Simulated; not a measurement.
Entries from a set of simulations; values are calculated unless marked as measured.

## BaMgHN (built on the sites of a database entry of Ba2HN): the cell at rest

It takes space group R3m (No. 160, trigonal). The conventional cell has a = 3.473 Å, b = 3.473 Å, c = 18.007 Å, α = 90.00°, β = 90.00°, γ = 120.00°. Nearest to Mg lie 3 N at 2.22 Å. Ba has 3 N at 2.55 Å and 3 H at 2.87 Å nearest. Nearest to H lie 3 Mg at 2.46 Å and 3 Ba at 2.87 Å. N has 3 Mg at 2.22 Å and 3 Ba at 2.55 Å nearest. Farther neighbours and most contacts between anions are not listed.

```yaml
method: DFT LDA, scalar-relativistic, plane waves, PAW
program: unnamed code
settings_of_one_run: cutoff 420 eV, 9×9×9 k-mesh, fixed occupations
cost: 4 runs, 48 s in all on 4 threads of Arm Neoverse V1, shared host (the runs of this entry)
notes: The structure was built from a prototype and need not be the compound’s stable phase. Spin-orbit coupling is left out, which can matter for the heavy elements here. The starting cell was built on a prototype and not taken from a measurement, so the phase need not exist.
space_group_after_relaxation_within_0p01_a: R3m
lattice_constant_a: 3.473 Å
lattice_constant_b: 3.473 Å
lattice_constant_c: 18.007 Å
volume_per_atom: 15.7 Å³
gap_on_the_k_mesh: 1.22 eV
```

The largest force component left is 0.24 meV/Å and the pressure is 0.000 GPa, within the tolerances set. The cell now holds 15.67 Å³/atom. The relaxation keeps the symmetry of its start, so it says nothing on stability against lower symmetry.

[Logs are printed without paths, hosts, clocks, repeated set-up lines and the standing remarks that a program may print on its own settings, such as how far it seeks lower states.]

[Hosts, paths, dates, database ids (printed as entryN), source tags and the programs' standing remarks are cut or masked in the printed files.]
